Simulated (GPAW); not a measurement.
## Work function of CO/Ir(110) at several levels

How far do functional and basis move the work function of CO/Ir(110)?

Program: GPAW 26.7.0. Level of theory: GPAW, PAW setups; slab in vacuum, relaxation, in the first sound run; inputs show where later runs differ. Results are calculated unless marked as measured.

Most raw output is cut from this account.

## 1. Set-up

The cell holds 7 atoms: 5 Ir, 1 C and 1 O. Its edges and angles: a = 3.840 Å, b = 2.715 Å, c = 22.761 Å, α = 90.0°, β = 90.0°, γ = 90.0°. Vacuum lies along c.

## 2. Relaxation

Forces are removed first; all later runs use this geometry. The lowest 3 atoms are held at bulk positions and keep their forces.

The input, run.py:

```python
import json
import numpy as np
from ase import Atoms
from ase.constraints import FixAtoms
from ase.optimize import BFGS
from gpaw import GPAW, PW

slab = Atoms(
    ['Ir', 'Ir', 'Ir', 'Ir', 'Ir', 'C', 'O'],
    positions=[
        [0.00000, 0.00000, 7.00000],
        [1.92000, 1.35765, 8.35765],
        [0.00000, 0.00000, 9.71529],
        [1.92000, 1.35765, 11.07294],
        [0.00000, 0.00000, 12.43058],
        [0.00000, 0.00000, 14.60058],
        [0.00000, 0.00000, 15.76058]],
    cell=[[3.84, 0.0, 0.0], [0.0, 2.71529, 0.0], [0.0, 0.0, 22.76058]],
    pbc=[True, True, False])

slab.calc = GPAW(mode=PW(500), xc='PBE', kpts={'size': (8, 12, 1), 'gamma': True},
                 occupations={'name': 'fermi-dirac', 'width': 0.1}, nbands='160%',
                 convergence={'density': 1e-05}, maxiter=200,
                 poissonsolver={'dipolelayer': 'xy'},
                 symmetry={'tolerance': 1e-3, 'extra_ids': [1, 1, 1, 0, 0, 0, 0]}, txt='slab.txt')
result = {}
slab.set_constraint(FixAtoms([0, 1, 2]))
path = []
opt = BFGS(slab, maxstep=0.2)
opt.attach(lambda: path.append((slab.get_potential_energy(), slab.positions.tolist(), slab.get_forces().tolist())))
result['relaxed'] = bool(opt.run(fmax=0.03, steps=40))
result['path'] = path
energy = slab.get_potential_energy()
fermi = slab.calc.get_fermi_level()
v = slab.calc.get_electrostatic_potential().mean((0, 1)) - fermi
n = slab.calc.get_pseudo_density().mean((0, 1))
L = slab.cell[2, 2]
z = np.arange(len(v)) * L / len(v)
low, high = slab.positions[:, 2].min(), slab.positions[:, 2].max()
below, above = np.interp([low - 4.8, high + 4.8], z, v)
slopes = [np.interp(x, z, np.gradient(v, z)) for x in (low - 4.8, high + 4.8)]
eps = np.array([[slab.calc.get_eigenvalues(k, s) for k in range(len(slab.calc.get_ibz_k_points()))]
                for s in range(slab.calc.get_number_of_spins())]) - fermi
top, bottom = eps[eps < 0].max(), eps[eps > 0].min()
dipole = slab.get_dipole_moment()[2]
print(f'energy {energy:.4f} eV, Fermi level {fermi:.4f} eV, dipole {dipole:.5f} e A')
print(f'potential 4.8 A off the faces, from the Fermi level: lower {below:.4f} eV, upper {above:.4f} eV')
print(f'slope of the potential there: lower {slopes[0]:.5f}, upper {slopes[1]:.5f} eV/A')
print(f'nearest levels on the mesh: {top:.4f} and {bottom:.4f} eV')
print('magnetic moment', round(slab.get_magnetic_moment(), 3))
result.update(energy=energy, fermi=fermi, dipole=dipole, below=below, above=above, slopes=slopes, edges=[top, bottom],
              z=z.tolist(), v=v.tolist(), n=n.tolist(), positions=slab.positions.tolist(),
              forces=slab.get_forces(apply_constraint=False).tolist(), moments=slab.get_magnetic_moments().tolist())
json.dump(result, open('result.json', 'w'))
```

On the command line:

```console
OMP_NUM_THREADS=1 OPENBLAS_NUM_THREADS=1 python run.py
```

The job ended after 89 min (1 thread of Arm Neoverse V2, shared host; peak memory 0.51 GiB).

This run has no spin polarisation, although Ir can carry a moment.

The steps of the relaxation:

```csv
step,energy less that of the first step (eV),largest force (eV/Å)
1,0.0000,2.1061
2,-0.1215,2.3986
3,-0.2178,5.8287
4,-0.4336,1.4821
5,-0.5143,0.9144
6,-0.5488,1.4795
7,-0.5698,0.9239
8,-0.6099,0.4698
9,-0.6307,0.4723
10,-0.6391,0.5355
11,-0.6524,0.5087
12,-0.6635,0.3818
13,-0.6749,0.2185
14,-0.6768,0.0831
15,-0.6771,0.0055
```

The atoms that moved most (Å):

```csv
atom,dx,dy,dz,length
O7,0.000,0.000,-0.332,0.332
C6,0.000,0.000,-0.330,0.330
Ir4,0.000,0.000,0.046,0.046
Ir5,0.000,0.000,-0.021,0.021
```

The relaxed structure:

```
Ir C O
1.0
     3.84000    0.00000    0.00000
     0.00000    2.71529    0.00000
     0.00000    0.00000   22.76058
Ir C O
5 1 1
Direct
  0.00000 0.00000 0.30755
  0.50000 0.50000 0.36720
  0.00000 0.00000 0.42685
  0.50000 0.50000 0.48853
  0.00000 0.00000 0.54524
  0.00000 0.00000 0.62696
  0.00000 0.00000 0.67787
```

Numbers from this step:

```yaml
dipole_along_the_normal: -0.07093 e·Å
levels_nearest_the_fermi_level_on_the_mesh: -3.34e-4, 0.01493 eV from the Fermi level
upper_work_function: 6.515 eV
lower_work_function: 5.277 eV
```

The electrostatic potential energy of an electron (without an applied field's), less the Fermi level, planar mean oscillates, so the rows of the table below give means over windows of 1.33 Å about each position, cut where the curve ends. Its maxima inside the range that stand out by 2 % of the span (Å: eV): 7.7: -10.1, 9.0: -10.7, 10.4: -9.68, 11.8: -11.9, 13.6: 1.93, 14.9: 0.882. Its minima: 7.0: -17.7, 8.3: -18.9, 9.7: -18.7, 11.1: -19.0, 12.3: -17.9, 14.3: -6.43, 15.5: -4.52.

Table of electrostatic potential energy of an electron (without an applied field's), less the Fermi level, planar mean by z; means over each step:

```
z (Å)  electrostatic potential energy of an electron (without an applied field's), less the Fermi level, planar mean (eV)
 0.67                                                                                                                5.37
 2.00                                                                                                                5.28
 3.33                                                                                                                5.27
 4.66                                                                                                                5.12
 5.99                                                                                                               0.132
 7.32                                                                                                               -13.7
 8.64                                                                                                               -14.7
 9.98                                                                                                               -14.3
11.30                                                                                                               -15.2
12.64                                                                                                               -11.3
13.96                                                                                                               -1.81
15.30                                                                                                              -0.746
16.62                                                                                                                6.08
17.95                                                                                                                6.51
19.29                                                                                                                6.51
20.62                                                                                                                6.52
21.95                                                                                                                6.48
```

The pseudo valence density, planar mean oscillates, so the rows of the table below give means over windows of 0.5 Å about each position, cut where the curve ends. Its maxima inside the range that stand out by 2 % of the span (Å: e/Å³): 7.02: 1.45, 8.35: 1.50, 9.67: 1.49, 11.19: 1.48, 12.33: 1.45, 15.36: 0.632. Its minima: 7.59: 0.714, 9.10: 0.699, 10.43: 0.653, 11.76: 0.740, 13.47: 0.240.

The pseudo valence density, planar mean by z; means over each step:

```csv
z (Å),"pseudo valence density, planar mean (e/Å³)"
3.0,5.4e-5
3.5,2.0e-4
4.0,7.5e-4
4.5,0.00267
5.0,0.0105
5.5,0.0406
6.0,0.158
6.5,0.631
7.0,1.28
7.5,0.860
8.0,1.03
8.5,1.28
9.0,0.778
9.5,1.21
10.0,1.11
10.5,0.756
11.0,1.30
11.5,1.02
12.0,0.994
12.5,1.25
13.0,0.513
13.5,0.257
14.0,0.277
14.5,0.287
15.0,0.435
15.5,0.570
16.0,0.212
16.5,0.0316
17.0,0.00385
17.5,4.7e-4
18.0,6.7e-5
```

The relaxation lowered the energy of the cell by 0.677 eV (energies extrapolated to zero smearing; the optimiser's log prints free energies). The largest force left on a free atom is 0.0055 eV/Å.

## 3. Plane waves, PBE

The work function is the vacuum plateau of the electrostatic potential less the Fermi level; a dipole layer lets the two faces have plateaus of their own.

This step: GPAW, PAW setups; slab in vacuum (GPAW 26.7.0).

Changes to run.py since step 2:

```diff
@@ -3,4 +3,2 @@
 from ase import Atoms
-from ase.constraints import FixAtoms
-from ase.optimize import BFGS
 from gpaw import GPAW, PW
@@ -13,6 +11,6 @@
         [0.00000, 0.00000, 9.71529],
-        [1.92000, 1.35765, 11.07294],
-        [0.00000, 0.00000, 12.43058],
-        [0.00000, 0.00000, 14.60058],
-        [0.00000, 0.00000, 15.76058]],
+        [1.92000, 1.35765, 11.11916],
+        [-0.00000, 0.00000, 12.40999],
+        [-0.00000, -0.00000, 14.27008],
+        [0.00000, 0.00000, 15.42878]],
     cell=[[3.84, 0.0, 0.0], [0.0, 2.71529, 0.0], [0.0, 0.0, 22.76058]],
@@ -24,10 +22,4 @@
                  poissonsolver={'dipolelayer': 'xy'},
-                 symmetry={'tolerance': 1e-3, 'extra_ids': [1, 1, 1, 0, 0, 0, 0]}, txt='slab.txt')
+                 symmetry={'tolerance': 1e-3}, txt='slab.txt')
 result = {}
-slab.set_constraint(FixAtoms([0, 1, 2]))
-path = []
-opt = BFGS(slab, maxstep=0.2)
-opt.attach(lambda: path.append((slab.get_potential_energy(), slab.positions.tolist(), slab.get_forces().tolist())))
-result['relaxed'] = bool(opt.run(fmax=0.03, steps=40))
-result['path'] = path
 energy = slab.get_potential_energy()
```

Elapsed: 9.7 min, on 1 thread; peak memory 0.49 GiB.

Numbers from this step:

```
dipole along the normal                    : -0.07103 e·Å
levels nearest the Fermi level on the mesh : -3.65e-4, 0.01492 eV from the Fermi level
```

The electrostatic potential energy of an electron (without an applied field's), less the Fermi level, planar mean oscillates, so the rows of the table below give means over windows of 1.33 Å about each position, cut where the curve ends. Its maxima inside the range that stand out by 2 % of the span (Å: eV): 7.7: -10.1, 9.0: -10.7, 10.4: -9.68, 11.8: -11.9, 13.6: 1.93, 14.9: 0.882. Its minima: 7.0: -17.7, 8.3: -18.9, 9.7: -18.7, 11.1: -19.0, 12.3: -17.9, 14.3: -6.43, 15.5: -4.52.

Electrostatic potential energy of an electron (without an applied field's), less the Fermi level, planar mean against z; means over each step:

```
z (Å)  electrostatic potential energy of an electron (without an applied field's), less the Fermi level, planar mean (eV)
 0.67                                                                                                                5.37
 2.00                                                                                                                5.28
 3.33                                                                                                                5.27
 4.66                                                                                                                5.12
 5.99                                                                                                               0.132
 7.32                                                                                                               -13.7
 8.64                                                                                                               -14.7
 9.98                                                                                                               -14.3
11.30                                                                                                               -15.2
12.64                                                                                                               -11.3
13.96                                                                                                               -1.80
15.30                                                                                                              -0.746
16.62                                                                                                                6.08
17.95                                                                                                                6.51
19.29                                                                                                                6.51
20.62                                                                                                                6.52
21.95                                                                                                                6.48
```

The pseudo valence density, planar mean oscillates, so the rows of the table below give means over windows of 1 Å about each position, cut where the curve ends. Its maxima inside the range that stand out by 2 % of the span (Å: e/Å³): 7.0: 1.45, 8.3: 1.50, 9.7: 1.49, 11.2: 1.48, 12.3: 1.45, 15.4: 0.632. Its minima: 7.6: 0.714, 9.1: 0.699, 10.4: 0.653, 11.8: 0.740, 13.5: 0.240.

Pseudo valence density, planar mean against z; means over each step:

```
z (Å)  pseudo valence density, planar mean (e/Å³)
    3                                      6.7e-5
    4                                      9.0e-4
    5                                      0.0125
    6                                       0.202
    7                                        1.09
    8                                        1.05
    9                                       0.935
   10                                        1.08
   11                                        1.15
   12                                        1.06
   13                                       0.602
   14                                       0.270
   15                                       0.443
   16                                       0.252
   17                                     0.00577
   18                                      1.0e-4
```

Force by atom:

```
atom  x (eV/Å)  y (eV/Å)  z (eV/Å)  size
 Ir1      0.00      0.00      0.74  0.74
 Ir2      0.00      0.00     -1.03  1.03
 Ir3      0.00      0.00      0.26  0.26
 Ir4      0.00      0.00      0.00  0.00
 Ir5      0.00      0.00      0.00  0.00
  C6      0.00      0.00      0.01  0.01
  O7      0.00      0.00     -0.01  0.01
```

The potential is flat to 8.5e-4 eV/Å where it is read, so the vacuum is wide enough.

## 4. Self-consistent run: xc = "revPBE"

The same geometry under revPBE, to see how far the functional moves the levels against the vacuum.

Changes to run.py since step 3:

```diff
@@ -18,3 +18,3 @@
 
-slab.calc = GPAW(mode=PW(500), xc='PBE', kpts={'size': (8, 12, 1), 'gamma': True},
+slab.calc = GPAW(mode=PW(500), xc='revPBE', kpts={'size': (8, 12, 1), 'gamma': True},
                  occupations={'name': 'fermi-dirac', 'width': 0.1}, nbands='160%',
```

Elapsed: 11 min, on 1 thread; peak memory 0.49 GiB.

This step gave:

* dipole along the normal: -0.07178 e·Å
* levels nearest the Fermi level on the mesh: -0.002010, 0.01560 eV from the Fermi level
* upper work function: 6.392 eV
* lower work function: 5.141 eV

The electrostatic potential energy of an electron (without an applied field's), less the Fermi level, planar mean oscillates, so the rows of the table below give means over windows of 1.33 Å about each position, cut where the curve ends. Its maxima inside the range that stand out by 2 % of the span (Å: eV): 7.7: -10.2, 9.0: -10.8, 10.4: -9.73, 11.8: -11.9, 13.6: 1.84, 14.9: 0.771. Its minima: 7.0: -17.7, 8.3: -19.0, 9.7: -18.8, 11.1: -19.0, 12.3: -18.0, 14.3: -6.54, 15.5: -4.63.

The electrostatic potential energy of an electron (without an applied field's), less the Fermi level, planar mean by z; means over each step:

z (Å), electrostatic potential energy of an electron (without an applied field's), less the Fermi level, planar mean (eV) and a bar from the least value:
```
     0.67        5.2 ############################
     2.00        5.1 ############################
     3.33        5.1 ############################
     4.66        5.0 ############################
     5.99        0.0 #####################
     7.32      -13.7 ##
     8.64      -14.8 #
     9.98      -14.3 #
    11.30      -15.2 
    12.64      -11.3 #####
    13.96       -1.9 ##################
    15.30       -0.9 ####################
    16.62        6.0 #############################
    17.95        6.4 ##############################
    19.29        6.4 ##############################
    20.62        6.4 ##############################
    21.95        6.4 ##############################
```

The pseudo valence density, planar mean oscillates, so the rows of the table below give means over windows of 0.5 Å about each position, cut where the curve ends. Its maxima inside the range that stand out by 2 % of the span (Å: e/Å³): 7.02: 1.46, 8.35: 1.50, 9.67: 1.49, 11.19: 1.48, 12.33: 1.45, 15.36: 0.632. Its minima: 7.59: 0.713, 9.10: 0.699, 10.43: 0.652, 11.76: 0.740, 13.47: 0.240.

The pseudo valence density, planar mean by z; means over each step:

z (Å), pseudo valence density, planar mean (e/Å³) and a bar:
```
      3.0       0.00 
      3.5       0.00 
      4.0       0.00 
      4.5       0.00 
      5.0       0.01 
      5.5       0.04 #
      6.0       0.16 ####
      6.5       0.63 ###############
      7.0       1.28 ##############################
      7.5       0.86 ####################
      8.0       1.03 ########################
      8.5       1.28 ##############################
      9.0       0.78 ##################
      9.5       1.21 ############################
     10.0       1.11 ##########################
     10.5       0.76 #################
     11.0       1.30 ##############################
     11.5       1.02 ########################
     12.0       0.99 #######################
     12.5       1.25 #############################
     13.0       0.51 ############
     13.5       0.26 ######
     14.0       0.28 ######
     14.5       0.29 #######
     15.0       0.43 ##########
     15.5       0.57 #############
     16.0       0.21 #####
     16.5       0.03 #
     17.0       0.00 
     17.5       0.00 
     18.0       0.00
```

Force by atom:

```csv
atom,x (eV/Å),y (eV/Å),z (eV/Å),size
Ir1,0.00,0.00,0.54,0.54
Ir2,0.00,0.00,-1.07,1.07
Ir3,0.00,0.00,0.26,0.26
Ir4,0.00,0.00,0.03,0.03
Ir5,0.00,0.00,-0.01,0.01
C6,0.00,0.00,-0.10,0.10
O7,0.00,0.00,0.30,0.30
```

The upper face's work function is 6.392 eV, against 6.515 eV in the first plane-wave PBE run at this geometry.

## 5. Self-consistent run: xc = "RPBE"

The same geometry under RPBE, to see how far the functional moves the levels against the vacuum.

Changes to run.py since step 4:

```diff
@@ -18,3 +18,3 @@
 
-slab.calc = GPAW(mode=PW(500), xc='revPBE', kpts={'size': (8, 12, 1), 'gamma': True},
+slab.calc = GPAW(mode=PW(500), xc='RPBE', kpts={'size': (8, 12, 1), 'gamma': True},
                  occupations={'name': 'fermi-dirac', 'width': 0.1}, nbands='160%',
```

Run time: 7 min. Hardware: 1 thread; peak memory 0.5 GiB.

This step gave:

| Item | Value |
| --- | --- |
| dipole along the normal | -0.07292 e·Å |
| levels nearest the Fermi level on the mesh | -0.002582, 0.01585 eV from the Fermi level |
| upper work function | 6.396 eV |
| lower work function | 5.125 eV |

The upper face's work function is 6.396 eV, against 6.515 eV in the first plane-wave PBE run at this geometry.

## 6. Self-consistent run: xc = "vdW-DF2"

The same geometry under vdW-DF2, to see how far the functional moves the levels against the vacuum (the van der Waals functionals take revPBE setups).

Changes to run.py since step 5:

```diff
@@ -18,3 +18,3 @@
 
-slab.calc = GPAW(mode=PW(500), xc='RPBE', kpts={'size': (8, 12, 1), 'gamma': True},
+slab.calc = GPAW(mode=PW(500), xc='vdW-DF2', kpts={'size': (8, 12, 1), 'gamma': True},
                  occupations={'name': 'fermi-dirac', 'width': 0.1}, nbands='160%',
```

Run time: 7.4 min. Hardware: 1 thread; peak memory 0.68 GiB.

Numbers from this step:

```
dipole along the normal                    : -0.07771 e·Å
levels nearest the Fermi level on the mesh : -0.005895, 0.004852 eV from the Fermi level
upper work function                        : 6.981 eV
lower work function                        : 5.627 eV
```

The upper face's work function is 6.981 eV, against 6.515 eV in the first plane-wave PBE run at this geometry.

## 7. Self-consistent run: xc = "LDA"

The same geometry under LDA, to see how far the functional moves the levels against the vacuum.

Changes to run.py since step 6:

```diff
@@ -18,3 +18,3 @@
 
-slab.calc = GPAW(mode=PW(500), xc='vdW-DF2', kpts={'size': (8, 12, 1), 'gamma': True},
+slab.calc = GPAW(mode=PW(500), xc='LDA', kpts={'size': (8, 12, 1), 'gamma': True},
                  occupations={'name': 'fermi-dirac', 'width': 0.1}, nbands='160%',
```

It took 7 min on 1 thread; peak memory 0.5 GiB.

Numbers from this step:

| Property | Result |
| --- | --- |
| dipole along the normal | -0.06911 e·Å |
| levels nearest the Fermi level on the mesh | -0.01087, 0.003470 eV from the Fermi level |
| upper work function | 6.827 eV |
| lower work function | 5.622 eV |

The upper face's work function is 6.827 eV, against 6.515 eV in the first plane-wave PBE run at this geometry.

(Continued in part 2 of 2.)

[Logs are printed without paths, hosts, clocks, repeated set-up lines and the standing remarks that a program may print on its own settings, such as how far it seeks lower states.]

[Hosts, paths, dates, database ids (printed as entryN), source tags and the programs' standing remarks are cut or masked in the printed files.]
